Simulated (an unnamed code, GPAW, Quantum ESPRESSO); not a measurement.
# PdCoO2: valence-band photoemission, part 3 of 8

Aim: the valence spectrum of PdCoO2 from He I to hard X-rays, and which orbitals make each feature. Spin–orbit coupling is left out of the bands throughout.

unnamed code, Quantum ESPRESSO 7.5 and GPAW 26.7.0; DFT, LDA, plane-wave PAW, default files, scalar-relativistic (the session's first sound run).

So far. Step 3 (With a Hubbard U): No moment survives the cycle: this start ends non-magnetic. Step 4 (With PBEsol): No moment survives the cycle: this start ends non-magnetic.

### 5. Quantum ESPRESSO: self-consistent run

This step: DFT, LDA, plane waves, ultrasoft GBRV pseudopotentials, scalar-relativistic (Quantum ESPRESSO 7.5).

The main run's cell is run in Quantum ESPRESSO, with other potentials, to see which digits hang on the program.

scf.in

```
&control
  calculation = 'scf'
  prefix = 'pes'
  outdir = './tmp'
  pseudo_dir = './pp'
  tprnfor = .true.
  tstress = .true.
/
&system
  ibrav = 0
  nat = 4
  ntyp = 3
  ecutwfc = 40.0
  ecutrho = 200.0
  occupations = 'smearing'
  nbnd = 35
  smearing = 'fd'
  degauss = 0.00147
  nspin = 2
  starting_magnetization(2) = 0.118
/
&electrons
  conv_thr = 4e-09
  mixing_beta = 0.3
  electron_maxstep = 120
/
ATOMIC_SPECIES
Pd 106.4200 pd_lda_v1.4.uspp.F.UPF
Co 58.9332 co_lda_v1.2.uspp.F.UPF
O 15.9990 o_lda_v1.2.uspp.F.UPF
CELL_PARAMETERS angstrom
 1.422499508 0.821280474 5.960000000
 -1.422499508 0.821280474 5.960000000
 0.000000000 -1.642560947 5.960000000
ATOMIC_POSITIONS crystal
Pd 0.000000000 0.000000000 0.000000000
Co 0.500000000 0.500000000 0.500000000
O 0.887850000 0.887850000 0.887850000
O 0.112150000 0.112150000 0.112150000
K_POINTS automatic
10 10 10 0 0 0
```

The run is started by

```console
$ OMP_NUM_THREADS=1 mpirun -n 4 pw.x -nk 4 -in scf.in > scf.out
```

Output:

```text
Program PWSCF v.7.5 starts

     This program is part of the open-source Quantum ESPRESSO suite
     for quantum simulation of materials; please cite
         "P. Giannozzi et al., J. Phys.:Condens. Matter 21 395502 (2009);
         "P. Giannozzi et al., J. Phys.:Condens. Matter 29 465901 (2017);
         "P. Giannozzi et al., J. Chem. Phys. 152 154105 (2020);
          URL
     in publications or presentations arising from this work. More details at

     Parallel version (MPI & OpenMP), running on       4 processor cores
     Number of MPI processes:                 4
     Threads/MPI process:                     1

     MPI processes distributed on     1 nodes
     88240 MiB available memory on the printing compute node when the environment starts

     Current dimensions of program PWSCF are:
     Max number of different atomic species (ntypx) = 10
     Max number of k-points (npk) =  40000
     Max angular momentum in pseudopotentials (lmaxx) =  4
     Message from routine setup:
     using ibrav=0 with symmetry is DISCOURAGED, use correct ibrav instead

     K-points division:     npool     =       4
     Subspace diagonalization in iterative solution of the eigenvalue problem:
     a serial algorithm will be used

     G-vector sticks info
     --------------------
     sticks:   dense  smooth     PW     G-vecs:    dense   smooth      PW
     Sum         983     775    273                13431     9597    2043

     Using Slab Decomposition

     bravais-lattice index     =            0
     lattice parameter (alat)  =      11.6827  a.u.
     unit-cell volume          =     281.9277 (a.u.)^3
     number of atoms/cell      =            4
     number of atomic types    =            3
     number of electrons       =        45.00
     number of Kohn-Sham states=           35
     kinetic-energy cutoff     =      40.0000  Ry
     charge density cutoff     =     200.0000  Ry
     scf convergence threshold =      4.0E-09
     mixing beta               =       0.3000
     number of iterations used =            8  plain     mixing
     Exchange-correlation= SLA  PZ   NOGX NOGC
                           (   1   1   0   0   0   0   0)

     celldm(1)=  11.682666  celldm(2)=   0.000000  celldm(3)=   0.000000
     celldm(4)=   0.000000  celldm(5)=   0.000000  celldm(6)=   0.000000

     crystal axes: (cart. coord. in units of alat)
               a(1) = (   0.230096   0.132846   0.964058 )
               a(2) = (  -0.230096   0.132846   0.964058 )
               a(3) = (   0.000000  -0.265692   0.964058 )

     reciprocal axes: (cart. coord. in units 2 pi/alat)
               b(1) = (  2.173006  1.254586  0.345761 )
               b(2) = ( -2.173006  1.254586  0.345761 )
               b(3) = (  0.000000 -2.509172  0.345761 )

     PseudoPot. # 1 for Pd read from file:
     ./pp/pd_lda_v1.4.uspp.F.UPF
     Pseudo is Ultrasoft + core correction, Zval = 16.0
     Generated by new atomic code, or converted to UPF format
     Using radial grid of  887 points,  6 beta functions with:
                l(1) =   0
                l(2) =   0
                l(3) =   1
                l(4) =   1
                l(5) =   2
                l(6) =   2
     Q(r) pseudized with  8 coefficients,  rinner =    1.130   1.130   1.130
                                                       1.130   1.130

     PseudoPot. # 2 for Co read from file:
     ./pp/co_lda_v1.2.uspp.F.UPF
     Pseudo is Ultrasoft + core correction, Zval = 17.0
     Generated by new atomic code, or converted to UPF format
     Using radial grid of  863 points,  6 beta functions with:
                l(1) =   0
                l(2) =   0
                l(3) =   1
                l(4) =   1
                l(5) =   2
                l(6) =   2
     Q(r) pseudized with  8 coefficients,  rinner =    1.200   1.200   1.200
                                                       1.200   1.200

     PseudoPot. # 3 for O  read from file:
     ./pp/o_lda_v1.2.uspp.F.UPF
     Pseudo is Ultrasoft + core correction, Zval =  6.0
     Generated by new atomic code, or converted to UPF format
     Using radial grid of  737 points,  5 beta functions with:
                l(1) =   0
                l(2) =   0
                l(3) =   1
                l(4) =   1
                l(5) =   2
     Q(r) pseudized with  8 coefficients,  rinner =    0.900   0.900   0.900
                                                       0.900   0.900

     atomic species   valence    mass     pseudopotential
     Pd               16.00   106.42000     Pd( 1.00)
     Co               17.00    58.93320     Co( 1.00)
     O                 6.00    15.99900     O ( 1.00)

     Starting magnetic structure
     atomic species   magnetization
     Pd              0.000
     Co              0.118
     O               0.000

     12 Sym. Ops., with inversion, found

   Cartesian axes

     site n.     atom                  positions (alat units)
         1        Pd     tau(   1) = (   0.0000000   0.0000000   0.0000000  )
         2        Co     tau(   2) = (   0.0000000   0.0000000   1.4460870  )
         3        O      tau(   3) = (  -0.0000000   0.0000000   2.5678166  )
         4        O      tau(   4) = (   0.0000000   0.0000000   0.3243573  )

     number of k points=   116  Fermi-Dirac smearing, width (Ry)=  0.0015

     Number of k-points >= 100: set verbosity='high' to print them.

     Dense  grid:    13431 G-vectors     FFT dimensions: (  54,  54,  54)

     Smooth grid:     9597 G-vectors     FFT dimensions: (  48,  48,  48)

     Check: negative core charge=   -0.000022
     Generating pointlists ...
     new r_m :   0.1338 (alat units)  1.5631 (a.u.) for type    1
     new r_m :   0.1274 (alat units)  1.4889 (a.u.) for type    2
     new r_m :   0.1274 (alat units)  1.4889 (a.u.) for type    3

     Initial potential from superposition of free atoms

     starting charge      43.5000, renormalised to      45.0000

     negative rho (up, down):  3.791E-02 3.791E-02
     Starting wfcs are   33 randomized atomic wfcs +    2 random wfcs

     Self-consistent Calculation

     iteration #  1     ecut=    40.00 Ry     beta= 0.30
     Davidson diagonalization with overlap
     ethr =  1.00E-02,  avg # of iterations =  5.1

     negative rho (up, down):  3.717E-02 3.719E-02

[...]
Davidson diagonalization with overlap
     ethr =  8.47E-06,  avg # of iterations =  1.5

     negative rho (up, down):  3.825E-02 3.819E-02

     total energy              =    -561.69007652 Ry
     estimated scf accuracy    <       0.00195969 Ry

     total magnetization       =     0.06 Bohr mag/cell
     absolute magnetization    =     0.11 Bohr mag/cell

     iteration # 11     ecut=    40.00 Ry     beta= 0.30
     Davidson diagonalization with overlap
     ethr =  4.35E-06,  avg # of iterations =  2.3

     negative rho (up, down):  3.827E-02 3.819E-02

     total energy              =    -561.69040964 Ry
     estimated scf accuracy    <       0.00069652 Ry

     total magnetization       =     0.05 Bohr mag/cell
     absolute magnetization    =     0.07 Bohr mag/cell

     iteration # 12     ecut=    40.00 Ry     beta= 0.30
     Davidson diagonalization with overlap
     ethr =  1.55E-06,  avg # of iterations =  1.6

     negative rho (up, down):  3.826E-02 3.820E-02

     total energy              =    -561.69039349 Ry
     estimated scf accuracy    <       0.00138429 Ry

     total magnetization       =     0.02 Bohr mag/cell
     absolute magnetization    =     0.03 Bohr mag/cell

     iteration # 13     ecut=    40.00 Ry     beta= 0.30
     Davidson diagonalization with overlap
     ethr =  1.55E-06,  avg # of iterations =  1.2

     negative rho (up, down):  3.825E-02 3.820E-02

     total energy              =    -561.69043911 Ry
     estimated scf accuracy    <       0.00010900 Ry

     total magnetization       =     0.03 Bohr mag/cell
     absolute magnetization    =     0.03 Bohr mag/cell

     iteration # 14     ecut=    40.00 Ry     beta= 0.30
     Davidson diagonalization with overlap
     ethr =  2.42E-07,  avg # of iterations =  1.0

     negative rho (up, down):  3.825E-02 3.821E-02

     total energy              =    -561.69044301 Ry
     estimated scf accuracy    <       0.00001342 Ry

     total magnetization       =     0.02 Bohr mag/cell
     absolute magnetization    =     0.03 Bohr mag/cell

     iteration # 15     ecut=    40.00 Ry     beta= 0.30
     Davidson diagonalization with overlap
     ethr =  2.98E-08,  avg # of iterations =  1.0

     negative rho (up, down):  3.824E-02 3.821E-02

     total energy              =    -561.69044476 Ry
     estimated scf accuracy    <       0.00000281 Ry

     total magnetization       =     0.02 Bohr mag/cell
     absolute magnetization    =     0.02 Bohr mag/cell

     iteration # 16     ecut=    40.00 Ry     beta= 0.30
     Davidson diagonalization with overlap
     ethr =  6.25E-09,  avg # of iterations =  1.5

     negative rho (up, down):  3.824E-02 3.821E-02

     total energy              =    -561.69044615 Ry
     estimated scf accuracy    <       0.00000417 Ry

     total magnetization       =     0.02 Bohr mag/cell
     absolute magnetization    =     0.02 Bohr mag/cell

     iteration # 17     ecut=    40.00 Ry     beta= 0.30
     Davidson diagonalization with overlap
     ethr =  6.25E-09,  avg # of iterations =  1.0

     negative rho (up, down):  3.824E-02 3.822E-02

     total energy              =    -561.69044604 Ry
     estimated scf accuracy    <       0.00000209 Ry

     total magnetization       =     0.02 Bohr mag/cell
     absolute magnetization    =     0.02 Bohr mag/cell

     iteration # 18     ecut=    40.00 Ry     beta= 0.30
     Davidson diagonalization with overlap
     ethr =  4.63E-09,  avg # of iterations =  1.1

     negative rho (up, down):  3.823E-02 3.822E-02

     total energy              =    -561.69044672 Ry
     estimated scf accuracy    <       0.00000011 Ry

     total magnetization       =     0.01 Bohr mag/cell
     absolute magnetization    =     0.01 Bohr mag/cell

     iteration # 19     ecut=    40.00 Ry     beta= 0.30
     Davidson diagonalization with overlap
     ethr =  2.36E-10,  avg # of iterations =  2.0

     negative rho (up, down):  3.823E-02 3.823E-02

     total energy              =    -561.69044693 Ry
     estimated scf accuracy    <       0.00000004 Ry

     total magnetization       =     0.00 Bohr mag/cell
     absolute magnetization    =     0.00 Bohr mag/cell

     iteration # 20     ecut=    40.00 Ry     beta= 0.30
     Davidson diagonalization with overlap
     ethr =  7.92E-11,  avg # of iterations =  2.0

     negative rho (up, down):  3.823E-02 3.823E-02

     total energy              =    -561.69044711 Ry
     estimated scf accuracy    <          7.2E-09 Ry

     total magnetization       =     0.00 Bohr mag/cell
     absolute magnetization    =     0.00 Bohr mag/cell

     iteration # 21     ecut=    40.00 Ry     beta= 0.30
     Davidson diagonalization with overlap
     ethr =  1.59E-11,  avg # of iterations =  2.0

     negative rho (up, down):  3.823E-02 3.823E-02

     Magnetic moment per site  (integrated on atomic sphere of radius R)
     atom   1 (R=0.134)  charge= 11.9392  magn=  0.0002
     atom   2 (R=0.127)  charge= 14.1259  magn=  0.0000
     atom   3 (R=0.127)  charge=  5.2430  magn=  0.0000
     atom   4 (R=0.127)  charge=  5.2430  magn=  0.0000

     End of self-consistent calculation

     Number of k-points >= 100: set verbosity='high' to print the bands.

     the Fermi energy is    13.6691 ev

!    total energy              =    -561.69044712 Ry
     estimated scf accuracy    <          9.4E-10 Ry
     smearing contrib. (-TS)   =      -0.00029409 Ry
     internal energy E=F+TS    =    -561.69015303 Ry

     The total energy is F=E-TS. E is the sum of the following terms:
     one-electron contribution =    -280.17604098 Ry
     hartree contribution      =     169.20736863 Ry
     xc contribution           =     -77.56737609 Ry
     ewald contribution        =    -373.15410459 Ry

     total magnetization       =     0.00 Bohr mag/cell
     absolute magnetization    =     0.00 Bohr mag/cell

     convergence has been achieved in  21 iterations

     negative rho (up, down):  3.823E-02 3.823E-02

     Forces acting on atoms (cartesian axes, Ry/au):

     atom    1 type  1   force =    -0.00000000    0.00000000    0.00000000
     atom    2 type  2   force =    -0.00000000    0.00000000    0.00000000
     atom    3 type  3   force =    -0.00000000   -0.00000000   -0.02022332
     atom    4 type  3   force =     0.00000000    0.00000000    0.02022332

     Total force =     0.028600     Total SCF correction =     0.000041

     Computing stress (Cartesian axis) and pressure

     negative rho (up, down):  3.823E-02 3.823E-02
          total   stress  (Ry/bohr**3)                   (kbar)     P=     -144.35
  -0.00093079  -0.00000000  -0.00000000         -136.92       -0.00       -0.00
  -0.00000000  -0.00093079   0.00000000           -0.00     -136.92        0.00
   0.00000000   0.00000000  -0.00108215            0.00        0.00     -159.19

     XML data file, charge density, pseudopotentials, collected wavefunctions

     Called by init_run:

     Called by electrons:

     Called by c_bands:

     Called by *egterg:

     Called by h_psi:

     General routines

     Parallel routines

=------------------------------------------------------------------------------=
   JOB DONE.
=------------------------------------------------------------------------------=
```

Numbers from this step:

```yaml
free_energy: -7642.1879 eV
fermi_energy: 13.67 eV
pressure: -14.43 GPa
```

The run ends at a pressure of -14.43 GPa, with forces up to 0.52 eV/Å.

(Continued in part 4 of 8.)

[Logs are printed without paths, hosts, clocks, repeated set-up lines and the standing remarks that a program may print on its own settings, such as how far it seeks lower states.]

[Hosts, paths, dates, database ids (printed as entryN), source tags and the programs' standing remarks are cut or masked in the printed files.]

[Maps of the electrostatic potential energy from the unnamed code leave out the sawtooth potential of an applied field or a dipole correction, so their vacuum need not be flat; work functions include it.]

[Peak lists hold at most the 14 tallest peaks of each spectrum; further lines can be left out.]
